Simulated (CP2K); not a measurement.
# NEXAFS of benzaldehyde from linear-response TDDFT

Where do the core excitations of benzaldehyde lie (O K edge), and which settings decide that?

Main program and level: CP2K 2026.2; linear-response TDDFT with core-valence separation, all-electron GAPW.

Most raw output is cut from this account.

## Step 1: The starting structure

Bond lengths: O1–C2 1.225 Å, C2–C3 1.477 Å, C3–C4 1.398 Å, C4–C5 1.396 Å, C5–C6 1.396 Å, C6–C7 1.396 Å, C3–C8 1.398 Å, C7–C8 1.395 Å, C2–H9 1.103 Å, C4–H10 1.087 Å, C5–H11 1.087 Å, C6–H12 1.088 Å, C7–H13 1.087 Å, C8–H14 1.088 Å. Angles: O1–C2–C3 122.3°, O1–C2–H9 121.2°, C3–C2–H9 116.5°, C2–C3–C4 119.3°, C2–C3–C8 120.2°, C4–C3–C8 120.5°, C3–C4–C5 119.6°, C3–C4–H10 121.1°, C5–C4–H10 119.4°, C4–C5–C6 120.1°, C4–C5–H11 120.1°, C6–C5–H11 119.8°, C5–C6–C7 120.2°, C5–C6–H12 119.9°.

## Step 2: Relaxing the start structure

The start structure is a rough guess, built from the bonding pattern.

The input, run.inp:

```
&GLOBAL
  PROJECT mol
  RUN_TYPE GEO_OPT
  PRINT_LEVEL LOW
  PREFERRED_DIAG_LIBRARY SCALAPACK
&END GLOBAL
&MOTION
  &GEO_OPT
    OPTIMIZER BFGS
    MAX_ITER 60
    MAX_FORCE 6.0E-4
    MAX_DR 6.0E-3
    RMS_DR 3.0E-3
  &END GEO_OPT
&END MOTION
&FORCE_EVAL
  &DFT
    BASIS_SET_FILE_NAME BASIS_MOLOPT_UZH
    POTENTIAL_FILE_NAME POTENTIAL_UZH
    CHARGE 0
    &MGRID
      CUTOFF 320
      REL_CUTOFF 40
    &END MGRID
    &SCF
      EPS_SCF 1.0E-6
      MAX_SCF 60
    &END SCF
    &XC
      &XC_FUNCTIONAL PBE
      &END XC_FUNCTIONAL
    &END XC
  &END DFT
  &SUBSYS
    &CELL
      ABC 13 13 13
      PERIODIC XYZ
    &END CELL
    &TOPOLOGY
      &CENTER_COORDINATES
      &END CENTER_COORDINATES
    &END TOPOLOGY
    &COORD
      O     2.818400   -1.466300   -0.134600
      C     2.308300   -0.360000   -0.260000
      C     0.857900   -0.137100   -0.096000
      C     0.340800    1.152100   -0.253000
      C    -1.029700    1.368100   -0.099000
      C    -1.875600    0.301300    0.209700
      C    -1.355900   -0.984500    0.365700
      C     0.012900   -1.206600    0.213100
      H     2.917400    0.526600   -0.503400
      H     0.988800    1.990600   -0.493300
      H    -1.440900    2.367600   -0.219300
      H    -2.943100    0.471800    0.329200
      H    -2.016500   -1.814000    0.606200
      H     0.417200   -2.209400    0.334900
    &END COORD
    &KIND O
      BASIS_SET TZV2P-MOLOPT-PBE-GTH-q6
      POTENTIAL GTH-PBE-q6
    &END KIND
    &KIND C
      BASIS_SET TZV2P-MOLOPT-PBE-GTH-q4
      POTENTIAL GTH-PBE-q4
    &END KIND
    &KIND H
      BASIS_SET TZV2P-MOLOPT-PBE-GTH-q1
      POTENTIAL GTH-PBE-q1
    &END KIND
  &END SUBSYS
&END FORCE_EVAL
```

Command:

```sh
$ OMP_NUM_THREADS=4 cp2k.psmp -i run.inp -o run.out
```

The job ended after 2.1 min (4 threads of Arm Neoverse V2, shared host; peak memory 1.2 GiB; 5.2 min of CPU time).

The optimisation converged. Bond lengths (Å): O1–C2 1.227, C2–C3 1.480, C3–C4 1.404, C3–C8 1.406, C4–C5 1.396, C5–C6 1.399, C6–C7 1.402, C7–C8 1.392, C–H 1.090 to 1.119.

## Step 3: O K edge, PBEh(45%), aug-cc-pVDZ

One atom of each bonding pattern is excited: O1 (bonded to C).

The input, run.inp:

```
&GLOBAL
  PROJECT mol
  RUN_TYPE ENERGY
  PRINT_LEVEL LOW
  PREFERRED_DIAG_LIBRARY SCALAPACK
&END GLOBAL
&FORCE_EVAL
  &DFT
    BASIS_SET_FILE_NAME EMSL_BASIS_SETS
    POTENTIAL_FILE_NAME POTENTIAL
    AUTO_BASIS RI_XAS MEDIUM
    CHARGE 0
    &MGRID
      CUTOFF 300
      REL_CUTOFF 50
      NGRIDS 5
    &END MGRID
    &QS
      METHOD GAPW
    &END QS
    &POISSON
      PERIODIC NONE
      PSOLVER WAVELET
    &END POISSON
    &SCF
      SCF_GUESS ATOMIC
      EPS_SCF 1.0E-07
      MAX_SCF 60
    &END SCF
    &XC
      &XC_FUNCTIONAL
        &HYB_GGA_XC_PBEH
          _BETA 0.45
        &END HYB_GGA_XC_PBEH
      &END XC_FUNCTIONAL
      &HF
        FRACTION 0.45
        &MEMORY
          MAX_MEMORY 6000
        &END MEMORY
      &END HF
    &END XC
    &XAS_TDP
      &DONOR_STATES
        DEFINE_EXCITED BY_INDEX
        ATOM_LIST 1
        STATE_TYPES 1s
        N_SEARCH 8
        LOCALIZE
      &END DONOR_STATES
      TAMM_DANCOFF T
      N_EXCITED 30
      GRID O 150 200
      &KERNEL
        RI_REGION 3
        &XC_FUNCTIONAL
          &HYB_GGA_XC_PBEH
            _BETA 0.45
          &END HYB_GGA_XC_PBEH
        &END XC_FUNCTIONAL
        &EXACT_EXCHANGE
          FRACTION 0.45
        &END EXACT_EXCHANGE
      &END KERNEL
    &END XAS_TDP
    &LOCALIZE
    &END LOCALIZE
  &END DFT
  &SUBSYS
    &CELL
      ABC 14 14 14
      PERIODIC NONE
    &END CELL
    &TOPOLOGY
      &CENTER_COORDINATES
      &END CENTER_COORDINATES
    &END TOPOLOGY
    &COORD
      O     2.874005   -1.455282   -0.131033
      C     2.312614   -0.371203   -0.254564
      C     0.858758   -0.145451   -0.093613
      C     0.334853    1.147680   -0.252291
      C    -1.034973    1.372187   -0.101035
      C    -1.884339    0.304727    0.208487
      C    -1.365931   -0.988880    0.366024
      C    -0.000673   -1.214020    0.215740
      H     2.901109    0.546341   -0.507232
      H     1.006247    1.974121   -0.493758
      H    -1.442974    2.375427   -0.222868
      H    -2.954102    0.478691    0.326812
      H    -2.033924   -1.815790    0.606366
      H     0.429329   -2.208547    0.332965
    &END COORD
    &KIND O
      BASIS_SET aug-cc-pVDZ
      POTENTIAL ALL
    &END KIND
    &KIND C
      BASIS_SET aug-cc-pVDZ
      POTENTIAL ALL
    &END KIND
    &KIND H
      BASIS_SET aug-cc-pVDZ
      POTENTIAL ALL
    &END KIND
  &END SUBSYS
&END FORCE_EVAL
```

Elapsed: 71 s, on 4 threads; peak memory 3.3 GiB; 3.6 min of CPU time.

238 basis functions. The leading line of an atom is its first one with 35 % of the strongest within 2.5 eV of its lowest line over the strength cut. The first lines with a strength over 0.0015, states within 0.01 eV together:

| atom | energy (eV) | states | strength, one atom |
| --- | --- | --- | --- |
| O1 (bonded to C) | 526.11 | 1 | 0.0423 |
|  | 531.82 | 1 | 0.0029 |
|  | 533.62 | 1 | 0.0035 |
|  | 534.34 | 1 | 0.0026 |
|  | 534.43 | 1 | 0.0020 |
|  | 535.00 | 1 | 0.0031 |
|  | 535.49 | 2 | 0.0028 |

On this uncorrected scale the thresholds (GW2X ionisation energy less its shift, from the run below) lie at O1 533.1 eV; lines above them are discretised continuum.

Broadened with Gaussians of full width 0.5 eV, alike atoms added (oscillator strength per eV; rows of zeros left out):

| E (eV) | sum |
| --- | --- |
| 525.50 | 0.001 |
| 525.75 | 0.019 |
| 526.00 | 0.069 |
| 526.25 | 0.064 |
| 526.50 | 0.015 |
| 526.75 | 0.001 |
| 531.25 | 0.001 |
| 531.50 | 0.003 |
| 531.75 | 0.006 |
| 532.00 | 0.004 |
| 532.25 | 0.002 |
| 532.50 | 0.001 |
| 532.75 | 0.002 |
| 533.00 | 0.002 |
| 533.25 | 0.003 |
| 533.50 | 0.006 |
| 533.75 | 0.006 |
| 534.00 | 0.004 |
| 534.25 | 0.009 |
| 534.50 | 0.010 |
| 534.75 | 0.008 |
| 535.00 | 0.012 |
| 535.25 | 0.011 |
| 535.50 | 0.008 |
| 535.75 | 0.006 |
| 536.00 | 0.013 |
| 536.25 | 0.018 |
| 536.50 | 0.011 |

## Step 4: GW2X correction, O K edge

Changed: GW2X switched on. The orbitals of the earlier run with this functional and basis are copied in, so most of the SCF is skipped.

run.inp: that of step 3 with these lines changed.

```diff
@@ -25,3 +25,3 @@
     &SCF
-      SCF_GUESS ATOMIC
+      SCF_GUESS RESTART
       EPS_SCF 1.0E-07
@@ -64,2 +64,4 @@
       &END KERNEL
+      &GW2X
+      &END GW2X
     &END XAS_TDP
```

Wall time 21 s (4 threads); peak memory 3.3 GiB.

The closing ENERGY line (-343.452 Ha) differs from the SCF total energy (-345.236 Ha); it is printed after the GW2X step and isn't used here.

Against PBEh(45%) in aug-cc-pVDZ, the leading line moves by +4.68 eV, to 530.79 eV.

| atom | GW2X shift (eV) | core ionisation energy (eV) | leading line (eV) | term value (eV) |
| --- | --- | --- | --- | --- |
| O1 | 4.68 | 537.74 | 530.79 | 6.95 |

## Step 5: Another functional, O K edge

Changed: functional from PBEh(45%) to PBE0.

run.inp: that of step 3 with these lines changed.

```diff
@@ -32,3 +32,2 @@
         &HYB_GGA_XC_PBEH
-          _BETA 0.45
         &END HYB_GGA_XC_PBEH
@@ -36,3 +35,3 @@
       &HF
-        FRACTION 0.45
+        FRACTION 0.25
         &MEMORY
@@ -57,3 +56,2 @@
           &HYB_GGA_XC_PBEH
-            _BETA 0.45
           &END HYB_GGA_XC_PBEH
@@ -61,3 +59,3 @@
         &EXACT_EXCHANGE
-          FRACTION 0.45
+          FRACTION 0.25
         &END EXACT_EXCHANGE
```

Run time: 69 s. Hardware: 4 threads; peak memory 3.2 GiB.

Against PBEh(45%) in aug-cc-pVDZ, the leading line moves by -7.76 eV, to 518.35 eV; the strength of O1's goes from 0.0423 to 0.0334. The next line of O1 over the strength cut lies 3.85 eV higher, against 5.71.

## Step 6: GW2X on another functional, O K edge

Changed: functional from PBEh(45%) to PBE0 and GW2X switched on. The orbitals of the earlier run with this functional and basis are copied in, so most of the SCF is skipped.

run.inp: that of step 3 with these lines changed.

```diff
@@ -25,3 +25,3 @@
     &SCF
-      SCF_GUESS ATOMIC
+      SCF_GUESS RESTART
       EPS_SCF 1.0E-07
@@ -32,3 +32,2 @@
         &HYB_GGA_XC_PBEH
-          _BETA 0.45
         &END HYB_GGA_XC_PBEH
@@ -36,3 +35,3 @@
       &HF
-        FRACTION 0.45
+        FRACTION 0.25
         &MEMORY
@@ -57,3 +56,2 @@
           &HYB_GGA_XC_PBEH
-            _BETA 0.45
           &END HYB_GGA_XC_PBEH
@@ -61,5 +59,7 @@
         &EXACT_EXCHANGE
-          FRACTION 0.45
+          FRACTION 0.25
         &END EXACT_EXCHANGE
       &END KERNEL
+      &GW2X
+      &END GW2X
     &END XAS_TDP
```

It took 21 s on 4 threads; peak memory 3.3 GiB.

The closing ENERGY line (-343.436 Ha) differs from the SCF total energy (-345.212 Ha); it is printed after the GW2X step and isn't used here.

Against PBEh(45%) in aug-cc-pVDZ, the leading line moves by +6.67 eV, to 532.78 eV. The next line of O1 over the strength cut lies 3.85 eV higher, against 5.71.

| atom | GW2X shift (eV) | core ionisation energy (eV) | leading line (eV) | term value (eV) |
| --- | --- | --- | --- | --- |
| O1 | 14.42 | 537.60 | 532.78 | 4.82 |

## Step 7: Another basis, O K edge

Changed: basis from aug-cc-pVDZ to 6-31G*.

run.inp: that of step 3 with these lines changed.

```diff
@@ -94,3 +94,3 @@
     &KIND O
-      BASIS_SET aug-cc-pVDZ
+      BASIS_SET 6-31G*
       POTENTIAL ALL
@@ -98,3 +98,3 @@
     &KIND C
-      BASIS_SET aug-cc-pVDZ
+      BASIS_SET 6-31G*
       POTENTIAL ALL
@@ -102,3 +102,3 @@
     &KIND H
-      BASIS_SET aug-cc-pVDZ
+      BASIS_SET 6-31G*
       POTENTIAL ALL
```

The job ended after 33 s (4 threads; peak memory 1.8 GiB; 67 s of CPU time).

Against PBEh(45%) in aug-cc-pVDZ, the leading lines stay where they were. The next line of O1 over the strength cut lies 6.06 eV higher, against 5.71.

| atom | energy (eV) | states | strength, one atom |
| --- | --- | --- | --- |
| O1 (bonded to C) | 526.11 | 1 | 0.0423 |
|  | 532.17 | 1 | 0.0028 |
|  | 534.19 | 1 | 0.0064 |
|  | 534.62 | 1 | 0.0043 |

## Step 8: Another input, O K edge

In this try the input is made faulty on purpose, to show what that does.

run.inp: that of step 3 with these lines changed.

```diff
@@ -25,3 +25,3 @@
     &SCF
-      SCF_GUESS ATOMIC
+      SCF_GUESS RESTART
       EPS_SCF 1.0E-07
@@ -51,3 +51,3 @@
       TAMM_DANCOFF T
-      N_EXCITED 30
+      N_EXCITED 2
       GRID O 150 200
```

Elapsed: 19 s, on 4 threads; peak memory 3.2 GiB.

The input has a fault: far too few excited states. Against PBEh(45%) in aug-cc-pVDZ, the leading lines stay where they were.

| atom | energy (eV) | states | strength, one atom |
| --- | --- | --- | --- |
| O1 (bonded to C) | 526.11 | 1 | 0.0423 |

## Step 9: The O K edge level by level

| level | exact exchange (%) | O1 (eV) |
| --- | --- | --- |
| PBE0 | 25 | 518.35 |
| PBEh(45%) | 45 | 526.11 |
| PBE0 + GW2X | 25 | 532.78 |
| PBEh(45%) + GW2X | 45 | 530.79 |

Leading lines.

## Step 10: Results

- O 1s ionisation energy, PBEh(45%) + GW2X: O1 537.74 eV
- O K edge, leading lines, PBEh(45%) + GW2X: O1 530.79 eV

What this shows: With GW2X the ionisation energy of O1 follows the functional less (537.60 and 537.74 eV) than the term value does (4.82 and 6.95 eV). At the O K edge the leading line of O1 moves from 518.4 eV (PBE0) to 526.1 eV (PBEh(45%)); with GW2X it lies at 532.8 eV (PBE0) and 530.8 eV (PBEh(45%)). Lines are vertical, at one geometry, with no vibrational structure. GW2X ionisation energies and lines can be off by 1 to 2 eV either way, and a good line position may hide errors that cancel. These values hold no scalar relativity, about 0.4 eV for O 1s. Rydberg lines, and the discretised continuum above threshold, depend on the basis and the box.

[Logs are printed without paths, hosts, clocks, repeated set-up lines and the standing remarks that a program may print on its own settings, such as how far it seeks lower states.]

[Hosts, paths, dates, database ids (printed as entryN), source tags and the programs' standing remarks are cut or masked in the printed files.]
